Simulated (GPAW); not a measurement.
Entries from a set of simulations; values are calculated unless marked as measured.

### 1T-TiSSe monolayer: simulated STM images

The cell holds 3 atoms: 1 Se, 1 Ti and 1 S. Cell: a = 3.471 Å, b = 3.471 Å, c = 18.974 Å, α = 90.0°, β = 90.0°, γ = 120.0°. Vacuum lies along c.

```xyz
3
Lattice="3.4708 0.0000 0.0000 -1.7354 3.0058 0.0000 0.0000 0.0000 18.9743" Properties=species:S:1:pos:R:3
Se    1.7354    1.0019    8.0000
Ti    0.0000    0.0000    9.6299
S     0.0000    2.0039   10.9743
```

* method: GPAW, PAW setups; slab in vacuum (and 1 further level or step)
* program: GPAW 26.7.0
* settings of one run: mode pw, cutoff 400 eV, PBE, k mesh (9, 9), fermi-dirac smearing, smearing width 0.05 eV, nbands 160, dipole on, probe 5.8 Å, height 4 Å, vac 8 Å, STM (-1.5, 2) V
* cost: 2 runs, 3.8 min in all on 1 thread of Intel Xeon Platinum 8488C (Sapphire Rapids), shared host (the runs of this entry)
* notes: The images are of Tersoff-Hamann type: an s-wave tip, no tip-sample forces, heights closer than in a microscope. A level lies at the Fermi level, so the layer came out without a gap at this level of theory, however far the next level lies. The runs had no spin polarisation, so a magnetic state, which thin layers of d-metal atoms can have, wasn’t tested. The layer’s cell and atoms come from the relaxation; spin-orbit coupling and temperature are left out.
* work function, upper and lower face: 5.498 and 5.424 eV
* dipole along the normal: -0.00417 e Å
* corrugation at -1.5 V: 0.138 Å
* corrugation at 2 V: 0.144 Å

The tip height varies by 0.14 to 0.14 Å over the cell, much the same at every bias tried. Negative sample bias images filled states, positive bias empty ones. The two faces differ by 0.074 eV, the step that the slab's dipole makes (e p/(ε0 A) gives 0.072 eV), so the dipole layer is needed.

[Logs are printed without paths, hosts, clocks, repeated set-up lines and the standing remarks that a program may print on its own settings, such as how far it seeks lower states.]

[Hosts, paths, dates, database ids (printed as entryN), source tags and the programs' standing remarks are cut or masked in the printed files.]
